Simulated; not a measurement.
# Simulated STM of Pt(111)-(√3×√3)R30°-Mn, top site, part 3 of 3

Wanted: filled- and empty-state images of Pt(111)-(√3×√3)R30°-Mn, top site.

Plane-wave DFT, PBE, built-in PAW (the session's first sound run).

So far, work function, upper face (eV): step 2 (relaxing the slab) 3.29; step 3 (images and spectra) 3.30.

### Step 4. The same run with other settings

Level of this step: plane-wave DFT, PBE, built-in PAW; Tersoff-Hamann images.

A run with a changed input: it repeats the earlier run that gave the images with kpoints.mp_grid.grid from [18, 18, 1] to [4, 4, 1]; its output block differs too.

input.yaml

```yaml
crystal:
  lattice:
    - [4.8009998959, 0.0, 0.0]
    - [2.4004999479, 4.1577878734, 0.0]
    - [0.0, 0.0, 26.5940998981]
  atoms:
    - { symbol: Pt, position: [0.0, 0.0, 0.3196197665] }
    - { symbol: Pt, position: [0.3333333333, 0.3333333333, 0.3196197665] }
    - { symbol: Pt, position: [0.6666666667, 0.6666666667, 0.3196197665] }
    - { symbol: Pt, position: [0.0, 0.66666667, 0.4047218404] }
    - { symbol: Pt, position: [0.33333333, 0.0, 0.4047218404] }
    - { symbol: Pt, position: [0.66666667, 0.33333333, 0.4047218404] }
    - { symbol: Pt, position: [0.0, 0.3439990401, 0.4929417359] }
    - { symbol: Pt, position: [0.3439990401, 0.6560009599, 0.4929417359] }
    - { symbol: Pt, position: [0.6560009599, 0.0, 0.4929417359] }
    - { symbol: Pt, position: [0.0, 0.0, 0.5708428789] }
    - { symbol: Pt, position: [0.3333333333, 0.3333333333, 0.6039731695] }
    - { symbol: Pt, position: [0.6666666667, 0.6666666667, 0.6039731695] }
    - { symbol: Mn, position: [0.0, 0.0, 0.6592075708], spin: 3.5 }
magnetization:
  spin_polarized: true
kpoints:
  mp_grid: { grid: [4, 4, 1] }
hamiltonian:
  xc: pbe
scf:
  occupations: { method: fermi_dirac, width: 0.05 }
  convergence: { dr2_threshold: 1.0e-09 }
  n_extra_bands: 26
efield:
  axis: 3
  dipole_correction: true
  ramp_position: 0.97
  ramp_width: 0.06
output:
  band_densities: [{ e_range: [-0.5, 0] }, { e_range: [0, 0.5] }]
  write_potential: true
  write_density: true
  volumetric_format: npy
```

Run with:

```sh
> dft run input.yaml --threads 4 --pin off --max-ram 12288MiB --backend cpu --events-out ev --progress --plain --runs-dir out
```

Numbers of over 12 decimals in the logs are rounded to 6 here.

Output:

```text
[...]
Crystal: 13 atoms, lattice volume = 530.859 Å³
Basis set: ecut = 420 eV, 10241 PW (Γ)
Bands: 142, of which v1, the nominal top of the filled ones, is band 116 counted from 1 (115 counted from 0)
Symmetry: 6 space group operations
k-points: 4 of 16 (time reversal used)
[...]
Starting moments: Σ|m| = 3.5 μB on 1 of 13 sites
[...]
SCF iter   1: F=—  HF=-154174.739595 eV  |F-HF|=—  |Δ(HF+E_count)|=         —  Δρ=3.57e-2 (↑3.57e-2 ↓3.07e-2)  dr2=2.54e1  dr2_m=1.58e0  M=4.707 μB ∫|m|=4.843 μB  β_m=0.87  ethr=3.10e-3  p=-0.000 e·Å  D=-9.00e-8 V/Å  ΔV_dip=0.00 eV  dr2_dipole=9.96e-1  V_vac-E_F(+/−)=4.73/4.73 eV  ⟨swp⟩=7.2  Hψ=4495  notcnv=0  defer=46
[...]
SCF iter  20: F=-154170.667642 eV  HF=-154170.667642 eV  |F-HF|=8.73e-11  |Δ(HF+E_count)|=  1.75e-10  Δρ=7.85e-8 (↑7.58e-8 ↓7.85e-8)  dr2=2.52e-10  dr2_m=1.06e-11  M=4.542 μB ∫|m|=5.412 μB  ethr=1.00e-12  p=0.268 e·Å  D=9.13e-2 V/Å  ΔV_dip=-2.43 eV  dr2_dipole=9.05e-14  V_vac-E_F(+/−)=3.25/5.68 eV  ⟨swp⟩=13.2  Hψ=4087  notcnv=0
SCF 1 converged in 20 iterations: F = -154170.667642 eV  dr2 = 2.52e-10
[...]
SCF converged after 20 iterations
Magnetization: 4.5422 μB (117.7711 up, 113.2289 down)
Absolute magnetization: 5.4137 μB (∫|ρ↑−ρ↓|, with the PAW one-centre terms)
[...]
Per-site moments (μB) at R_I (Å): [(-0.037571, 1.143392), (-0.032617, 1.143392), (-0.032617, 1.143392), (-0.054014, 1.143392), (-0.054014, 1.143392), (-0.054014, 1.143392), (-0.017333, 1.092897), (-0.017333, 1.092897), (-0.017333, 1.092897), (0.141187, 0.969367), (0.083281, 1.143392), (0.083281, 1.143392), (4.015533, 0.969367)]
Free energy (F): -154170.667642 eV
[...]
Internal energy: -154170.507692 eV  (E = F + TS)
E sigma→0 (E₀):  -154170.587667 eV
Entropy (-TS):   -0.159950 eV (-12.304 meV/atom)
Fermi energy:    5.536525 eV
Dipole field:    D = 0.091268 V/Å  (p = 0.267753 e·Å, saw-weighted, corrected)
Work function:   Φ+ = 3.2545 eV   Φ− = 5.6817 eV
[...]
--- Band table (eV; the first three rows and the last of 8) ---
  k-point 0 ↑: bands = [... 112 lower, 4.7891, 5.1264, 5.1264, 5.1497, 5.1728, 5.3870, 5.3870, 5.5694, ... 22 higher]
  k-point 1 ↑: bands = [... 112 lower, 5.0104, 5.0751, 5.2333, 5.2817, 5.3837, 5.5496, 5.6472, 5.8452, ... 22 higher]
  k-point 2 ↑: bands = [... 112 lower, 5.1568, 5.2203, 5.2647, 5.3327, 5.4119, 5.6061, 5.6837, 5.7757, ... 22 higher]
  k-point 3 ↓: bands = [... 112 lower, 5.4830, 5.5116, 5.5716, 5.8953, 5.9152, 6.1197, 6.1775, 6.5735, ... 22 higher]
--- Band densities, each state counted as filled ---
  window                                       electrons  max residual (eV)  cut levels
  e_range: [-0.5, 0]                 5.437500 + 5.750000             3.1e-6           0
  e_range: [0, 0.5]                  3.937500 + 2.875000             9.7e-6           0
```

Wall time 38 s (4 threads of Arm Neoverse V1, shared host); peak memory 1.9 GiB.

```csv
quantity,this run,earlier run,difference
"work function, upper face (eV)",3.255,3.302,-0.047
"work function, lower face (eV)",5.682,5.733,-0.051
dipole along the normal (e·Å),0.2678,0.2682,-4.6e-4
total moment (μB),4.542,4.882,-0.34
decay constant at -0.5 V (Å⁻¹),1.017,0.9890,0.028
"corrugation at -0.5 V, setpoint from 2.5 Å (Å)",0.7311,0.7666,-0.035
"corrugation at -0.5 V, setpoint from 2.5 Å, polarised tip (Å)",0.8362,0.8753,-0.039
decay constant at +0.5 V (Å⁻¹),0.8786,0.8831,-0.0044
"corrugation at +0.5 V, setpoint from 2.5 Å (Å)",0.9070,0.9325,-0.026
```

What moves beyond 0.01 in its unit (for the dipole 0.5 % and 5e-5 e·Å, for corrugations under 0.1 Å a tenth of their size): total moment (-0.34 μB), work function, lower face (-0.0513 eV), work function, upper face (-0.0471 eV), corrugation at -0.5 V, setpoint from 2.5 Å, polarised tip (-0.0391 Å) and corrugation at -0.5 V, setpoint from 2.5 Å (-0.0355 Å), among others.

The change shows in the results, which are not taken further.

### Step 5. The same run with other settings: crystal.symmetry = {"detect": false}

Another changed input: it repeats the earlier run that gave the images with crystal.symmetry to detect: false; its output block differs too.

input.yaml: that of step 4 with these lines changed.

```diff
@@ -19,2 +19,3 @@
     - { symbol: Mn, position: [0.0, 0.0, 0.6592075708], spin: 3.5 }
+  symmetry: { detect: false }
 magnetization:
@@ -22,3 +23,3 @@
 kpoints:
-  mp_grid: { grid: [4, 4, 1] }
+  mp_grid: { grid: [18, 18, 1] }
 hamiltonian:
```

Output:

```text
[...]
Crystal: 13 atoms, lattice volume = 530.859 Å³
Basis set: ecut = 420 eV, 10241 PW (Γ)
Bands: 142, of which v1, the nominal top of the filled ones, is band 116 counted from 1 (115 counted from 0)
Symmetry: 1 space group operations
k-points: 164 of 324 (time reversal used)
[...]
Starting moments: Σ|m| = 3.5 μB on 1 of 13 sites
[...]
SCF iter   1: F=—  HF=-154174.693164 eV  |F-HF|=—  |Δ(HF+E_count)|=         —  Δρ=3.57e-2 (↑3.57e-2 ↓3.09e-2)  dr2=2.54e1  dr2_m=1.59e0  M=4.752 μB ∫|m|=4.896 μB  β_m=0.84  ethr=3.10e-3  p=-0.000 e·Å  D=-9.00e-8 V/Å  ΔV_dip=0.00 eV  dr2_dipole=1.06e0  V_vac-E_F(+/−)=4.77/4.77 eV  ⟨swp⟩=13.8  Hψ=223630  notcnv=0  defer=2193
[...]
SCF iter  18: F=-154170.565724 eV  HF=-154170.565724 eV  |F-HF|=5.53e-10  |Δ(HF+E_count)|=  4.37e-10  Δρ=1.60e-7 (↑1.60e-7 ↓1.31e-7)  dr2=4.46e-10  dr2_m=5.94e-11  M=4.882 μB ∫|m|=5.308 μB  ethr=1.00e-12  p=0.268 e·Å  D=9.14e-2 V/Å  ΔV_dip=-2.43 eV  dr2_dipole=1.35e-11  V_vac-E_F(+/−)=3.30/5.73 eV  ⟨swp⟩=21.5  Hψ=176757  notcnv=0
SCF 1 converged in 18 iterations: F = -154170.565724 eV  dr2 = 4.46e-10
[...]
WARN: The input density's exchange-correlation potential varies sharply where the density is thin. Do not read a vacuum level from v_tot or v_xc, or from such a field of the output density. On a cell that repeats whose density bears no net charge and no dipole along the vacuum's axis use v_es (v_loc + v_h of the components); under efield.dipole_correction with no amplitude use v_es + v_field, which holds any external [...]
SCF converged after 18 iterations
the last check of whether an eigenvalue changes by more than its tolerance under the output density was not made (no_room)
Magnetization: 4.8824 μB (117.9412 up, 113.0588 down)
Absolute magnetization: 5.3113 μB (∫|ρ↑−ρ↓|, with the PAW one-centre terms)
[...]
Per-site moments (μB) at R_I (Å): [(-0.017623, 1.143392), (-0.00838965, 1.143392), (-0.00838965, 1.143392), (-0.015744, 1.143392), (-0.015744, 1.143392), (-0.015744, 1.143392), (-0.00326155, 1.092897), (-0.0032615, 1.092897), (-0.00326155, 1.092897), (0.160249, 0.969367), (0.131566, 1.143392), (0.131566, 1.143392), (4.014547, 0.969367)]
Free energy (F): -154170.565724 eV
[...]
Internal energy: -154170.393157 eV  (E = F + TS)
E sigma→0 (E₀):  -154170.479440 eV
Entropy (-TS):   -0.172566 eV (-13.274 meV/atom)
Fermi energy:    5.495864 eV
Dipole field:    D = 0.091428 V/Å  (p = 0.268224 e·Å, saw-weighted, corrected)
Work function:   Φ+ = 3.3016 eV   Φ− = 5.7330 eV
[...]
--- Band table (eV; the first three rows and the last of 328) ---
  k-point 0 ↑: bands = [... 112 lower, 4.7668, 5.0927, 5.0927, 5.1078, 5.1307, 5.3447, 5.3447, 5.5355, ... 22 higher]
  k-point 1 ↑: bands = [... 112 lower, 4.8617, 5.0530, 5.0677, 5.1403, 5.1690, 5.1981, 5.3707, 5.4925, ... 22 higher]
  k-point 2 ↑: bands = [... 112 lower, 4.8582, 4.9886, 5.0482, 5.1196, 5.2423, 5.2838, 5.4202, 5.5662, ... 22 higher]
  k-point 163 ↓: bands = [... 112 lower, 5.5016, 5.7383, 5.7714, 5.8981, 6.0872, 6.1460, 6.2332, 6.8336, ... 22 higher]
--- Band densities, each state counted as filled ---
  window                                       electrons  max residual (eV)  cut levels
  e_range: [-0.5, 0]                 5.774691 + 5.182099             3.0e-6           0
  e_range: [0, 0.5]                  3.490741 + 3.416667             3.0e-5           0
```

It took 26 min on 4 threads; peak memory 9.7 GiB; 1.7 h of CPU time.

Tip height over the top atom over a1 and a2. Constant current at the density 2.236e-04 e/Å^3, sample bias -0.5 V.

Values in Å, 12 rows by 16 columns, each cell a mean:
```
2.87 2.86 2.83 2.77 2.68 2.56 2.42 2.30 2.21 2.21 2.29 2.41 2.54 2.67 2.76 2.83
2.80 2.82 2.80 2.76 2.68 2.58 2.46 2.33 2.22 2.18 2.21 2.30 2.42 2.55 2.66 2.74
2.65 2.70 2.71 2.68 2.63 2.56 2.46 2.34 2.23 2.17 2.15 2.19 2.26 2.37 2.48 2.58
2.50 2.55 2.58 2.58 2.55 2.49 2.41 2.32 2.23 2.16 2.13 2.14 2.17 2.24 2.33 2.42
2.31 2.36 2.39 2.40 2.40 2.37 2.32 2.27 2.21 2.17 2.16 2.15 2.15 2.17 2.20 2.25
2.22 2.23 2.25 2.27 2.27 2.26 2.24 2.22 2.20 2.20 2.21 2.21 2.22 2.21 2.21 2.21
2.26 2.22 2.19 2.17 2.16 2.16 2.17 2.18 2.22 2.26 2.31 2.34 2.37 2.37 2.35 2.31
2.40 2.33 2.26 2.19 2.15 2.13 2.14 2.17 2.24 2.31 2.39 2.45 2.50 2.51 2.50 2.47
2.61 2.53 2.43 2.32 2.23 2.16 2.14 2.17 2.25 2.35 2.46 2.55 2.62 2.67 2.68 2.66
2.74 2.67 2.58 2.47 2.35 2.24 2.18 2.17 2.24 2.35 2.48 2.59 2.68 2.74 2.77 2.78
2.85 2.80 2.73 2.63 2.50 2.37 2.26 2.20 2.22 2.32 2.45 2.58 2.69 2.78 2.83 2.86
2.88 2.86 2.80 2.72 2.60 2.47 2.34 2.24 2.21 2.27 2.39 2.52 2.65 2.76 2.83 2.87
```
Columns: a1 from 0 to 0.944; rows upwards: a2 from 0 to 0.944.

Tip height over the top atom over a1 and a2. Constant current at the density 2.605e-04 e/Å^3, sample bias -0.5 V, tip polarisation 0.4 along the up spin.

Ten even steps from '_' (2.04 Å) to '@' (2.92 Å):
```
@@@@@@%%%%**++--::....::--++**%%%%@@
@@@@@@%%%%##++==::..__..::==++##%%%%
%%%%%%%%%%##++==::..____..::==++##%%
##%%%%%%##**++==--..______..--==++**
****####****++==::..________..::==++
==++++++++++==--::..__________..::--
----========----::..____________..::
..::::::--::::::....______________..
....................................
....______________....::::::--::::::
--::..____________..::----========--
==--::..__________..::--==++++++++++
**++==::..________..::==++****####**
##**++==--..______..--==++**##%%%%%%
%%%%##++==::..____..::==++##%%%%%%%%
@@%%%%##++==::..__..::==++##%%%%@@@@
@@@@%%%%**++--::....::--++**%%%%@@@@
@@@@@@%%##**==--......--==**##%%@@@@
```
Columns: a1 from 0 to 0.944; rows upwards: a2 from 0 to 0.944.

Tip height over the top atom over a1 and a2. Constant current at the density 3.760e-04 e/Å^3, sample bias +0.5 V.

Ten even steps from '_' (1.98 Å) to '@' (2.92 Å):
```
@@@@@@@@%%##++==::....::==++##%%@@@@
@@@@@@@@%%##**==--......--==**##%%@@
%%@@@@%%%%##**==--::....::--==**##%%
##%%%%%%####**==--::..__..::--==**##
**########**++==--::________::--==++
++++******++++==--::..______..::--==
--============--::....________....::
::::----------::::........__........
......::::::::..........::::::::....
::........__........::::----------::
--::....________....::--============
++==--::..______..::--==++++******++
**++==--::________::--==++**########
####**==--::..__..::--==**####%%%%%%
%%%%##**==--::....::--==**##%%%%@@@@
@@@@%%##**==--......--==**##%%@@@@@@
@@@@@@%%##++==::....::==++##%%@@@@@@
@@@@@@%%##**++--::..::--++**##%%@@@@
```
Columns: a1 from 0 to 0.944; rows upwards: a2 from 0 to 0.944.

Tip height over the top atom over a1 and a2. Constant current at the density 4.789e-04 e/Å^3, sample bias +0.5 V, tip polarisation 0.4 along the up spin.

Ten even steps from '0' (1.88 Å) to '9' (2.94 Å):
```
999987643223467899
999987653212356789
899887653211235678
788877653210123567
677776653210012356
566666543210001234
345555433210000123
233333332211111112
222222222222222222
221111111223333333
332100001233455554
543210001234566666
665321001235667777
776532101235677888
887653211235678899
998765321235678999
999876432234678999
999876532223567899
```
Columns: a1 from 0 to 0.944; rows upwards: a2 from 0 to 0.944.

```csv
quantity,this run,earlier run,difference
"work function, upper face (eV)",3.302,3.302,-1.5e-5
"work function, lower face (eV)",5.733,5.733,4.3e-5
dipole along the normal (e·Å),0.2682,0.2682,6.3e-6
total moment (μB),4.882,4.882,2.0e-5
decay constant at -0.5 V (Å⁻¹),0.9890,0.9890,-3.0e-6
"corrugation at -0.5 V, setpoint from 2.5 Å (Å)",0.7666,0.7666,1.9e-7
"corrugation at -0.5 V, setpoint from 2.5 Å, polarised tip (Å)",0.8753,0.8753,3.8e-7
decay constant at +0.5 V (Å⁻¹),0.8831,0.8831,-2.8e-6
"corrugation at +0.5 V, setpoint from 2.5 Å (Å)",0.9325,0.9325,8.3e-7
```

Nothing in the table moves by 0.01 in its unit (for the dipole 0.5 % and 5e-5 e·Å). The run took 18 SCF cycles against 19.

### Step 6. What came out

```
work function                                                         : 3.30 eV
filled states, sample bias -0.1 V, setpoint the mean density at 2.5 Å : corrugation 1.0 Å, highest over Mn
filled states, sample bias -0.1 V, setpoint the mean density at 4 Å   : corrugation 0.48 Å, highest over Mn
filled states, sample bias -0.5 V, setpoint the mean density at 2.5 Å : corrugation 0.77 Å, highest over Mn
filled states, sample bias -0.5 V, setpoint the mean density at 4 Å   : corrugation 0.35 Å, highest over Mn
filled states, sample bias -1 V, setpoint the mean density at 2.5 Å   : corrugation 0.76 Å, highest over Mn
filled states, sample bias -1 V, setpoint the mean density at 4 Å     : corrugation 0.35 Å, highest over Mn
empty states, sample bias +0.1 V, setpoint the mean density at 2.5 Å  : corrugation 0.88 Å, highest over Mn
empty states, sample bias +0.1 V, setpoint the mean density at 4 Å    : corrugation 0.37 Å, highest over Mn
empty states, sample bias +0.5 V, setpoint the mean density at 2.5 Å  : corrugation 0.93 Å, highest over Mn
empty states, sample bias +0.5 V, setpoint the mean density at 4 Å    : corrugation 0.34 Å, highest over Mn
empty states, sample bias +1 V, setpoint the mean density at 2.5 Å    : corrugation 1.2 Å, highest over Mn
empty states, sample bias +1 V, setpoint the mean density at 4 Å      : corrugation 0.46 Å, highest over Mn
```

In words: The bright spots lie over Mn in the filled states and over Mn in the empty states, with corrugations from 0.34 to 1.2 Å. Between 3 and 5 Å the density falls as exp(−2κz) with κ from 0.87 to 1.01 Å⁻¹, so the current drops by a factor of 5.7 to 7.5 per ångström. A spin-polarised tip changes the corrugation; over all biases run the largest change is from 1.2 to 1.4 Å. Windows of 0.1 eV or less hold few states of the mesh, so their images are sensitive to sampling. The Tersoff-Hamann model takes an s-wave tip and leaves out forces between tip and sample. Images nearer than 3 Å are at the edge of what it can describe. The in-plane cell was held at the value typed in, not relaxed. The magnetic order is the one reached from the typed start; other orders were not compared. Spin-orbit coupling is left out, which matters for the bands of elements this heavy.

[Logs are printed without paths, hosts, clocks, repeated set-up lines and the standing remarks that a program may print on its own settings, such as how far it seeks lower states.]

[Hosts, paths, dates, database ids (printed as entryN), source tags and the programs' standing remarks are cut or masked in the printed files.]
